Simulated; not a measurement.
# Amorphous carbon (111 atoms) under strain, part 2 of 3

Aim: relax amorphous carbon (111 atoms), then change its volume and shape to read moduli from the stress.

Kohn-Sham DFT, RPBE, PAW (set soft_2), plane waves.

The cell: 111 C. The quench rate of 100 K/ps is orders of magnitude faster than experiment. The starting topology of bonds comes from the classical model.

So far. Step 2 (Single point at the start): The r.m.s. force at the start is 1.4 eV/Å.

## (3) Cell and atoms relaxed

The cell is relaxed with the atoms, since the starting lattice needn't suit this functional.

input.yaml

```yaml
crystal:
  lattice:
    - [8.8666, 0.0, 0.0]
    - [0.0, 8.8666, 0.0]
    - [0.0, 0.0, 8.8666]
  atoms:
    [... the 111 atom lines of step 2 ...]
kpoints:
  mp_grid: { grid: [2, 2, 2] }
hamiltonian:
  xc: rpbe
scf:
  occupations: { method: gaussian, width: 0.05 }
output:
  forces: true
relax:
  f_tol: 0.05
  max_steps: 150
  cell: {}
```

Started as:

```bash
> dft run input.yaml --threads 4 --pin off --max-ram 8192MiB --backend cpu --events-out ev --progress --plain --runs-dir out
```

Numbers of over 12 decimals in the logs are rounded to 6 here.

What it wrote:

```text
[...]
Crystal: 111 atoms, lattice volume = 697.062 Å³
Basis set: ecut = 420 eV, 13613 PW (Γ), exchange–correlation on 120×120×120 points (8 copies of the dense FFT grid, shifted against one another)
Bands: 333, of which v1, the nominal top of the filled ones, is band 222 counted from 1 (221 counted from 0)
Symmetry: 1 space group operations
[...]
k-points: 8
[...]
SCF iter   1: F=—  HF=-27883.429495 eV  |F-HF|=—  |Δ(HF+E_count)|=         —  Δρ=1.77e-2  dr2=3.45e0  ethr=1.77e-3  ⟨swp⟩=6.4  Hψ=10931  notcnv=0  defer=635
[...]
SCF iter   9: F=—  HF=-27882.898927 eV  |F-HF|=—  |Δ(HF+E_count)|=   1.88e-7  Δρ=2.54e-6  dr2=1.30e-7  ethr=3.69e-10  ⟨swp⟩=2.4  Hψ=3521  notcnv=0  defer=813
SCF iter  10: F=-27882.898927 eV  HF=-27882.898927 eV  |F-HF|=2.31e-9  |Δ(HF+E_count)|=   2.80e-8  Δρ=8.05e-7  dr2=1.11e-8  ethr=2.25e-11  ⟨swp⟩=3.4  Hψ=6372  notcnv=0
SCF 1 converged in 10 iterations: F = -27882.898927 eV  dr2 = 1.11e-8
[...]
relax step   1: F+E_penalty+E_count = -27882.89892716 eV  Δ(F+E_penalty+E_count) = +0.000e0 eV  max|allowed force component| = 4.080e0 eV/Å  Δτ_max = 0.0000 Å  P = +23.925 GPa  Ω = 697.062 Å³  (10 SCF iters, dr2 threshold 1.00e-7 eV, accepted)
[... from here on, the SCF cycles and remarks between the steps are left out ...]
relax step   2: F+E_penalty+E_count = -27895.29056432 eV  Δ(F+E_penalty+E_count) = -1.239e1 eV  max|allowed force component| = 2.631e0 eV/Å  Δτ_max = 0.1952 Å  P = +6.548 GPa  Ω = 727.654 Å³  energy of the carried Pulay correction = -1.311e-1 eV  (8 SCF iters, dr2 threshold 1.11e-5 eV, accepted)
relax step   3: F+E_penalty+E_count = -27900.30723096 eV  Δ(F+E_penalty+E_count) = -5.017e0 eV  max|allowed force component| = 3.104e0 eV/Å  Δτ_max = 0.1968 Å  P = -2.217 GPa  Ω = 742.531 Å³  energy of the carried Pulay correction = -1.928e-1 eV  (7 SCF iters, dr2 threshold 1.11e-5 eV, accepted)
relax step   4: F+E_penalty+E_count = -27903.32639034 eV  Δ(F+E_penalty+E_count) = -3.019e0 eV  max|allowed force component| = 1.802e0 eV/Å  Δτ_max = 0.1940 Å  P = -3.904 GPa  Ω = 742.678 Å³  energy of the carried Pulay correction = -1.934e-1 eV  (7 SCF iters, dr2 threshold 1.11e-5 eV, accepted)
relax step   5: F+E_penalty+E_count = -27905.05652112 eV  Δ(F+E_penalty+E_count) = -1.730e0 eV  max|allowed force component| = 6.465e0 eV/Å  Δτ_max = 0.1950 Å  P = -2.730 GPa  Ω = 737.332 Å³  energy of the carried Pulay correction = -1.713e-1 eV  (8 SCF iters, dr2 threshold 1.11e-5 eV, accepted)
relax step   6: F+E_penalty+E_count = -27908.65137871 eV  Δ(F+E_penalty+E_count) = -3.595e0 eV  max|allowed force component| = 2.690e0 eV/Å  Δτ_max = 0.2000 Å  P = -1.463 GPa  Ω = 730.635 Å³  energy of the carried Pulay correction = -1.435e-1 eV  (8 SCF iters, dr2 threshold 1.11e-5 eV, accepted)
relax step   7: F+E_penalty+E_count = -27910.60229286 eV  Δ(F+E_penalty+E_count) = -1.951e0 eV  max|allowed force component| = 1.205e0 eV/Å  Δτ_max = 0.2000 Å  P = -0.670 GPa  Ω = 726.336 Å³  energy of the carried Pulay correction = -1.255e-1 eV  (8 SCF iters, dr2 threshold 1.11e-5 eV, accepted)
relax step   8: F+E_penalty+E_count = -27910.75303413 eV  Δ(F+E_penalty+E_count) = -1.507e-1 eV  max|allowed force component| = 4.547e0 eV/Å  Δτ_max = 0.1937 Å  P = +1.455 GPa  Ω = 721.130 Å³  energy of the carried Pulay correction = -1.036e-1 eV  (7 SCF iters, dr2 threshold 1.11e-5 eV, accepted)
relax step   9: F+E_penalty+E_count = -27912.14667555 eV  Δ(F+E_penalty+E_count) = -1.394e0 eV  max|allowed force component| = 1.717e0 eV/Å  Δτ_max = 0.2000 Å  P = -0.870 GPa  Ω = 723.663 Å³  energy of the carried Pulay correction = -1.143e-1 eV  (8 SCF iters, dr2 threshold 1.11e-5 eV, accepted)
relax step  10: F+E_penalty+E_count = -27913.10202321 eV  Δ(F+E_penalty+E_count) = -9.553e-1 eV  max|allowed force component| = 1.999e0 eV/Å  Δτ_max = 0.1970 Å  P = -0.530 GPa  Ω = 721.872 Å³  energy of the carried Pulay correction = -1.067e-1 eV  (8 SCF iters, dr2 threshold 1.11e-5 eV, accepted)
relax step  11: F+E_penalty+E_count = -27914.20974929 eV  Δ(F+E_penalty+E_count) = -1.108e0 eV  max|allowed force component| = 1.864e0 eV/Å  Δτ_max = 0.1256 Å  P = +0.162 GPa  Ω = 720.692 Å³  energy of the carried Pulay correction = -1.017e-1 eV  (7 SCF iters, dr2 threshold 1.11e-5 eV, accepted)
relax step  12: F+E_penalty+E_count = -27915.27388122 eV  Δ(F+E_penalty+E_count) = -1.064e0 eV  max|allowed force component| = 1.752e0 eV/Å  Δτ_max = 0.1947 Å  P = -0.573 GPa  Ω = 723.146 Å³  energy of the carried Pulay correction = -1.121e-1 eV  (8 SCF iters, dr2 threshold 1.11e-5 eV, accepted)
relax step  13: F+E_penalty+E_count = -27916.28205349 eV  Δ(F+E_penalty+E_count) = -1.008e0 eV  max|allowed force component| = 1.524e0 eV/Å  Δτ_max = 0.2000 Å  P = +0.055 GPa  Ω = 721.571 Å³  energy of the carried Pulay correction = -1.054e-1 eV  (7 SCF iters, dr2 threshold 1.11e-5 eV, accepted)
[...]
relax step  27: F+E_penalty+E_count = -27917.36913896 eV  Δ(F+E_penalty+E_count) = -2.657e-3 eV  max|allowed force component| = 1.208e-1 eV/Å  Δτ_max = 0.1469 Å  P = -0.019 GPa  Ω = 720.326 Å³  energy of the carried Pulay correction = -1.002e-1 eV  (7 SCF iters, dr2 threshold 1.11e-5 eV, accepted)
relax step  28: F+E_penalty+E_count = -27917.37895698 eV  Δ(F+E_penalty+E_count) = -9.818e-3 eV  max|allowed force component| = 9.057e-2 eV/Å  Δτ_max = 0.0417 Å  P = +0.081 GPa  Ω = 720.004 Å³  energy of the carried Pulay correction = -9.881e-2 eV  (7 SCF iters, dr2 threshold 9.12e-7 eV, accepted)
relax step  29: F+E_penalty+E_count = -27917.24352696 eV  Δ(F+E_penalty+E_count) = +1.354e-1 eV  max|allowed force component| = 1.393e0 eV/Å  Δτ_max = 0.1963 Å  P = -0.012 GPa  Ω = 719.652 Å³  energy of the carried Pulay correction = -9.732e-2 eV  (8 SCF iters, dr2 threshold 5.13e-7 eV, rejected (line search))
relax step  30: F+E_penalty+E_count = -27917.36408533 eV  Δ(F+E_penalty+E_count) = +1.487e-2 eV  max|allowed force component| = 5.098e-1 eV/Å  Δτ_max = 0.0151 Å  P = -0.445 GPa  Ω = 720.833 Å³  energy of the carried Pulay correction = -1.023e-1 eV  (10 SCF iters, rejected (line search))
relax step  31: F+E_penalty+E_count = -27917.38092667 eV  Δ(F+E_penalty+E_count) = -1.970e-3 eV  max|allowed force component| = 8.371e-2 eV/Å  Δτ_max = 0.0074 Å  P = +0.008 GPa  Ω = 720.088 Å³  energy of the carried Pulay correction = -9.917e-2 eV  (9 SCF iters, accepted)
relax step  32: F+E_penalty+E_count = -27917.38598639 eV  Δ(F+E_penalty+E_count) = -5.060e-3 eV  max|allowed force component| = 9.153e-2 eV/Å  Δτ_max = 0.0303 Å  P = -0.105 GPa  Ω = 720.151 Å³  energy of the carried Pulay correction = -9.943e-2 eV  (7 SCF iters, dr2 threshold 4.38e-7 eV, accepted)
relax step  33: F+E_penalty+E_count = -27917.38807094 eV  Δ(F+E_penalty+E_count) = -2.085e-3 eV  max|allowed force component| = 1.094e-1 eV/Å  Δτ_max = 0.0512 Å  P = -0.120 GPa  Ω = 719.996 Å³  energy of the carried Pulay correction = -9.877e-2 eV  (7 SCF iters, dr2 threshold 5.24e-7 eV, accepted)
relax step  34: F+E_penalty+E_count = -27917.39100648 eV  Δ(F+E_penalty+E_count) = -2.936e-3 eV  max|allowed force component| = 7.136e-2 eV/Å  Δτ_max = 0.0234 Å  P = -0.055 GPa  Ω = 719.977 Å³  energy of the carried Pulay correction = -9.869e-2 eV  (7 SCF iters, dr2 threshold 7.48e-7 eV, accepted)
relax step  35: F+E_penalty+E_count = -27917.39174460 eV  Δ(F+E_penalty+E_count) = -7.381e-4 eV  max|allowed force component| = 2.255e-2 eV/Å  Δτ_max = 0.0051 Å  P = -0.036 GPa  Ω = 719.940 Å³  energy of the carried Pulay correction = -9.854e-2 eV  (6 SCF iters, dr2 threshold 3.18e-7 eV, accepted)
relax step  36: F+E_penalty+E_count = -27917.39243595 eV  Δ(F+E_penalty+E_count) = -6.914e-4 eV  max|allowed force component| = 5.258e-2 eV/Å  Δτ_max = 0.0088 Å  P = +0.047 GPa  Ω = 719.780 Å³  energy of the carried Pulay correction = -9.786e-2 eV  (7 SCF iters, dr2 threshold 1.24e-8 eV, accepted)
relax step  37: F+E_penalty+E_count = -27917.39211317 eV  Δ(F+E_penalty+E_count) = +3.228e-4 eV  max|allowed force component| = 1.624e-2 eV/Å  Δτ_max = 0.0029 Å  P = -0.010 GPa  Ω = 719.896 Å³  energy of the carried Pulay correction = -9.835e-2 eV  (6 SCF iters, dr2 threshold 1.73e-7 eV, accepted)
relax step  38: F+E_penalty+E_count = -27917.56855893 eV  Δ(F+E_penalty+E_count) = -1.764e-1 eV  max|allowed force component| = 1.925e-2 eV/Å  Δτ_max = 0.0000 Å  P = +0.360 GPa  Ω = 719.896 Å³  stress off target by 7.68e-1 GPa  SCF on the basis re-selected at this cell (its energy is not comparable with the rows above)  (7 SCF iters)
relax step  39: F+E_penalty+E_count = -27917.55815713 eV  Δ(F+E_penalty+E_count) = +1.040e-2 eV  max|allowed force component| = 9.791e-2 eV/Å  Δτ_max = 0.0022 Å  P = -0.587 GPa  Ω = 721.922 Å³  energy of the carried Pulay correction = -9.116e-3 eV  (6 SCF iters, dr2 threshold 1.48e-6 eV, rejected (line search))
relax step  40: F+E_penalty+E_count = -27917.56731104 eV  Δ(F+E_penalty+E_count) = +1.248e-3 eV  max|allowed force component| = 8.273e-3 eV/Å  Δτ_max = 0.0010 Å  P = +0.031 GPa  Ω = 720.623 Å³  energy of the carried Pulay correction = -3.238e-3 eV  (8 SCF iters, accepted)
relax step  41: F+E_penalty+E_count = -27917.57067331 eV  Δ(F+E_penalty+E_count) = -3.362e-3 eV  max|allowed force component| = 8.246e-3 eV/Å  Δτ_max = 0.0000 Å  P = +0.033 GPa  Ω = 720.623 Å³  stress off target by 4.84e-2 GPa  SCF on the basis re-selected at this cell (its energy is not comparable with the rows above)  (8 SCF iters)
[...]
SCF converged after 8 iterations
Free energy (F): -27917.570673 eV
[...]
Internal energy: -27917.568840 eV  (E = F + TS)
E sigma→0 (E₀):  -27917.569756 eV
Entropy (-TS):   -0.001834 eV (-0.017 meV/atom)
Fermi energy:    11.838501 eV
[...]
Σ components = -27917.570673   (vs F -27917.570673, Δ=0.00e0)
--- Forces (eV/Å), atoms counted from 1 ---
  atom   1  C      0.00226296     0.00031033    -0.00078458
  atom   2  C     -0.00020085     0.00120288    -0.00190988
  atom   3  C     -0.00076169    -0.00092079     0.00137165
  atom   4  C      0.00308162     0.00166557     0.00249786
[...]
atom 111  C     -0.00071537    -0.00043297     0.00121490
  max |Σ_I F_I| component: 2.99e-8 eV/Å
--- Stress (GPa, compression-positive) ---
        0.026267       0.000270       0.012085
        0.000270       0.035675      -0.008452
        0.012085      -0.008454       0.036396
  P = ⅓ Tr σ = 0.0328 GPa (0.328 kbar)
--- Relaxed structure (39 steps of the walk, 35 accepted, 2 SCFs on fresh bases) ---
  F+E_penalty+E_count = -27917.57067331 eV   max|allowed force component| = 8.246e-3 eV/Å   (the final SCF, on the basis selected at the relaxed cell)
  cell:  # Å, volume = 720.6225 Å³
    - [8.812219, -0.027939, 0.264580]
    - [-0.027939, 9.037390, -0.126410]
    - [0.264580, -0.126410, 9.058339]
  atoms:
    - { symbol: C, position: [0.807476, 0.426269, 0.376683] }
    - { symbol: C, position: [0.925700, 0.703810, 0.345182] }
    - { symbol: C, position: [0.554471, 0.951788, 0.320186] }
    - { symbol: C, position: [0.724400, 0.130941, 0.199948] }
[...]
- { symbol: C, position: [0.822341, 0.404981, 0.207428] }
```

The job ended after 38 min (4 threads of Arm Neoverse V1, shared host; peak memory 5.2 GiB).

The relaxation converged after 39 steps, with a largest force component of 0.0082 eV/Å.

## (4) Single point at the relaxed geometry

One more single point at the end of the walk gives the fuller output and checks the residual forces.

input.yaml

```yaml
crystal:
  lattice:
    - [8.81222, -0.02794, 0.26458]
    - [-0.02794, 9.03739, -0.12641]
    - [0.26458, -0.12641, 9.05834]
  atoms:
    - { symbol: C, position: [0.80748, 0.42627, 0.37668] }
    - { symbol: C, position: [0.9257, 0.70381, 0.34518] }
    - { symbol: C, position: [0.55447, 0.95179, 0.32019] }
    - { symbol: C, position: [0.7244, 0.13094, 0.19995] }
    - { symbol: C, position: [0.13682, 0.48854, 0.23344] }
    - { symbol: C, position: [0.06183, 0.16268, 0.61777] }
    [... 99 atom lines left out ...]
    - { symbol: C, position: [0.05448, 0.06789, 0.73283] }
    - { symbol: C, position: [0.67176, 0.512, 0.66269] }
    - { symbol: C, position: [0.66, 0.54536, 0.00658] }
    - { symbol: C, position: [0.53385, 0.33365, 0.07828] }
    - { symbol: C, position: [0.55188, 0.82413, 0.77154] }
    - { symbol: C, position: [0.82234, 0.40498, 0.20743] }
kpoints:
  mp_grid: { grid: [2, 2, 2] }
hamiltonian:
  xc: rpbe
scf:
  occupations: { method: gaussian, width: 0.05 }
output:
  forces: true
  stress: true
  populations: true
  dos:
    method: { smearing: { sigma: 0.08 } }
    de: 0.1
    projected: { site_lists: { C: [C] } }
  eigenvalues: true
  write_density: true
  write_potential: true
  volumetric_format: npy
  elf: true
```

What it wrote:

```text
[...]
Crystal: 111 atoms, lattice volume = 720.623 Å³
Basis set: ecut = 420 eV, 14083 PW (Γ), exchange–correlation on 120×128×128 points (8 copies of the dense FFT grid, shifted against one another)
Bands: 333, of which v1, the nominal top of the filled ones, is band 222 counted from 1 (221 counted from 0)
Symmetry: 1 space group operations
[...]
k-points: 8
[...]
SCF iter   1: F=—  HF=-27918.310639 eV  |F-HF|=—  |Δ(HF+E_count)|=         —  Δρ=1.89e-2  dr2=5.75e0  ethr=1.77e-3  ⟨swp⟩=6.0  Hψ=10623  notcnv=0  defer=659
[...]
SCF iter  10: F=-27917.570668 eV  HF=-27917.570668 eV  |F-HF|=1.33e-8  |Δ(HF+E_count)|=   5.17e-9  Δρ=2.02e-6  dr2=4.27e-8  ethr=2.25e-11  ⟨swp⟩=20.1  Hψ=22645  notcnv=0
SCF 1 converged in 10 iterations: F = -27917.570668 eV  dr2 = 4.27e-8
[...]
SCF converged after 10 iterations
Free energy (F): -27917.570668 eV
[...]
Internal energy: -27917.568834 eV  (E = F + TS)
E sigma→0 (E₀):  -27917.569751 eV
Entropy (-TS):   -0.001834 eV (-0.017 meV/atom)
Fermi energy:    11.838543 eV
[...]
--- Forces (eV/Å), atoms counted from 1 ---
  atom   1  C      0.00085835     0.00020823     0.00005999
  atom   2  C      0.00028952     0.00226095    -0.00184710
  atom   3  C     -0.00105488    -0.00152559     0.00077268
  atom   4  C      0.00327709     0.00224243     0.00168159
  atom   5  C      0.00603881     0.00308020    -0.00265298
  atom   6  C     -0.00398915     0.00114915     0.00724017
  atom   7  C      0.00126646    -0.00763193    -0.00550809
  atom   8  C     -0.00009173     0.00098528    -0.00049274
  atom   9  C     -0.00192371     0.00094453    -0.00193559
  atom  10  C     -0.00032424    -0.00222773     0.00050458
  atom  11  C      0.00009043     0.00088532    -0.00110672
  atom  12  C      0.00228602     0.00386348    -0.00422773
  atom  13  C     -0.00193745    -0.00170208     0.00416184
  atom  14  C      0.00664505    -0.00124822    -0.00392454
[...]
atom 110  C      0.00113415    -0.00082674    -0.00010636
  atom 111  C     -0.00059786    -0.00067260    -0.00031667
  max |Σ_I F_I| component: 6.01e-5 eV/Å
--- Stress (GPa, compression-positive) ---
        0.026432       0.000295       0.013037
        0.000294       0.034645      -0.007664
        0.013038      -0.007665       0.037268
  P = ⅓ Tr σ = 0.0328 GPa (0.328 kbar)
--- Band table (eV; the first three rows and the last of 8) ---
[...]
--- Löwdin populations: 111 sites ---
  site symbol       q [e]
     0      C      3.9796
     1      C      3.9887
     2      C      3.9913
[...]
110      C      4.0630
  spilling = 0.005121 (of n_electrons = 444.000000)
```

Wall time 2.1 min (4 threads); peak memory 5.1 GiB.

Read from the output:

| Item | Value |
| --- | --- |
| free energy | -27917.5707 eV |
| free energy per atom | -251.5096 eV/atom |
| SCF cycles | 10 |
| pressure | 0.03278 GPa |
| r.m.s. force component | 0.00271 eV/Å |
| longest force | 0.01105 eV/Å |
| Fermi energy | 11.84 eV |
| levels partly filled by over 2 per cent | 2 |
| spilling of the projection | 0.005121 |

## (5) Volume -3 %

The relaxed cell is scaled evenly and the atoms are relaxed again; the stress at the end gives one point of P(V).

input.yaml, the sections that differ from step 4:

```yaml
crystal:
  lattice:
    - [8.7232, -0.02766, 0.26191]
    - [-0.02766, 8.9461, -0.12513]
    - [0.26191, -0.12513, 8.96684]
  atoms:
    [... the 111 atom lines of step 4 ...]
output:
  forces: true
  eigenvalues: true
  stress: true
relax:
  f_tol: 0.05
  max_steps: 70
# kpoints, hamiltonian, scf: as in step 4
```

What it wrote:

```text
Warning: output.stress: scf.convergence.dr2_threshold = 1e-7 eV (the SCF's general default) is looser than the 1.08e-8 eV advised for a printed stress (1e-10 eV for each atom of the cell: 111, of which 108 are counted). What an SCF threshold leaves in a stress goes as its square root, and in the free energy as the threshold itself, and one threshold admits the most on a small cell: [...]
[...]
Crystal: 111 atoms, lattice volume = 699.005 Å³
Basis set: ecut = 420 eV, 13641 PW (Γ), exchange–correlation on 120×120×120 points (8 copies of the dense FFT grid, shifted against one another)
Bands: 333, of which v1, the nominal top of the filled ones, is band 222 counted from 1 (221 counted from 0)
Symmetry: 1 space group operations
[...]
k-points: 8
[...]
SCF iter   1: F=—  HF=-27917.568589 eV  |F-HF|=—  |Δ(HF+E_count)|=         —  Δρ=1.94e-2  dr2=5.78e0  ethr=1.77e-3  ⟨swp⟩=6.2  Hψ=10958  notcnv=0  defer=644
[...]
SCF iter   7: F=—  HF=-27916.807731 eV  |F-HF|=—  |Δ(HF+E_count)|=   4.48e-6  Δρ=9.10e-5  dr2=1.60e-4  ethr=4.63e-8  ⟨swp⟩=2.0  Hψ=2844  notcnv=0  defer=823
SCF iter   8: F=-27916.807719 eV  HF=-27916.807732 eV  |F-HF|=1.25e-5  |Δ(HF+E_count)|=   4.68e-7  Δρ=2.93e-5  dr2=1.49e-5  ethr=1.41e-8  ⟨swp⟩=13.2  Hψ=14370  notcnv=0
SCF 1 converged in 8 iterations: F = -27916.807719 eV  dr2 = 1.49e-5
[...]
relax step   1: F+E_penalty+E_count = -27916.80771940 eV  Δ(F+E_penalty+E_count) = +0.000e0 eV  max|allowed force component| = 3.722e-1 eV/Å  Δτ_max = 0.0000 Å  (8 SCF iters, dr2 threshold 6.25e-5 eV, accepted)
[...]
relax step   2: F+E_penalty+E_count = -27916.86147450 eV  Δ(F+E_penalty+E_count) = -5.376e-2 eV  max|allowed force component| = 2.206e-1 eV/Å  Δτ_max = 0.0119 Å  (6 SCF iters, dr2 threshold 8.66e-6 eV, accepted)
[...]
relax step   3: F+E_penalty+E_count = -27916.87783509 eV  Δ(F+E_penalty+E_count) = -1.636e-2 eV  max|allowed force component| = 8.749e-2 eV/Å  Δτ_max = 0.0107 Å  (6 SCF iters, dr2 threshold 3.04e-6 eV, accepted)
[...]
relax step   4: F+E_penalty+E_count = -27916.87991021 eV  Δ(F+E_penalty+E_count) = -2.075e-3 eV  max|allowed force component| = 4.870e-2 eV/Å  Δτ_max = 0.0043 Å  (6 SCF iters, accepted)
SCF converged after 6 iterations
Free energy (F): -27916.879910 eV
[...]
Internal energy: -27916.877790 eV  (E = F + TS)
E sigma→0 (E₀):  -27916.878850 eV
Entropy (-TS):   -0.002121 eV (-0.019 meV/atom)
Fermi energy:    12.325172 eV
[...]
Σ components = -27916.879910   (vs F -27916.879910, Δ=0.00e0)
--- Forces (eV/Å), atoms counted from 1 ---
  atom   1  C     -0.00256901     0.00336190    -0.00057417
  atom   2  C     -0.00767765    -0.00520197    -0.00865134
  atom   3  C     -0.00258579    -0.00044420    -0.00113001
  atom   4  C     -0.01174539    -0.00823192    -0.01664994
[...]
atom 111  C     -0.00658352    -0.01341557    -0.00835130
  max |Σ_I F_I| component: 8.84e-5 eV/Å
--- Stress (GPa, compression-positive) ---
       10.571744       0.470696       0.129311
        0.470695      10.701913      -0.050631
        0.129311      -0.050633       9.878561
  P = ⅓ Tr σ = 10.3841 GPa (103.841 kbar)
--- Band table (eV; the first three rows and the last of 8) ---
[...]
--- Relaxed structure (4 steps of the walk, 4 accepted, 0 SCFs on fresh bases) ---
  F+E_penalty+E_count = -27916.87991021 eV   max|allowed force component| = 4.870e-2 eV/Å
  atoms:
    - { symbol: C, position: [0.808002, 0.426200, 0.377018] }
    - { symbol: C, position: [0.926366, 0.703772, 0.345933] }
    - { symbol: C, position: [0.554114, 0.951958, 0.320564] }
    - { symbol: C, position: [0.724022, 0.130184, 0.199392] }
[...]
- { symbol: C, position: [0.822502, 0.405156, 0.207530] }
```

Elapsed: 4.4 min, on 4 threads; peak memory 5 GiB; 17 min of CPU time.

The program notes that the SCF threshold is loose for the stress.

The relaxation converged after 4 steps, 0.0722 eV below its start, with a largest force component of 0.049 eV/Å.

Volume -3 %: the energy stands 0.691 eV above that of the reference, at a pressure of 10.4 GPa.

## (6) Volume +3 %

The relaxed cell is scaled to another volume.

Input and log are left out; they have the form of those shown for this kind of step.

The job ended after 7.3 min (4 threads of Arm Neoverse V1, shared host; peak memory 5.3 GiB; 28 min of CPU time).

The relaxation converged after 6 steps, 0.0704 eV below its start, with a largest force component of 0.042 eV/Å.

Volume +3 %: the energy stands 0.611 eV above that of the reference, at a pressure of -8.87 GPa.

(Continued in part 3 of 3.)

[Logs are printed without paths, hosts, clocks, repeated set-up lines and the standing remarks that a program may print on its own settings, such as how far it seeks lower states.]

[Hosts, paths, dates, database ids (printed as entryN), source tags and the programs' standing remarks are cut or masked in the printed files.]
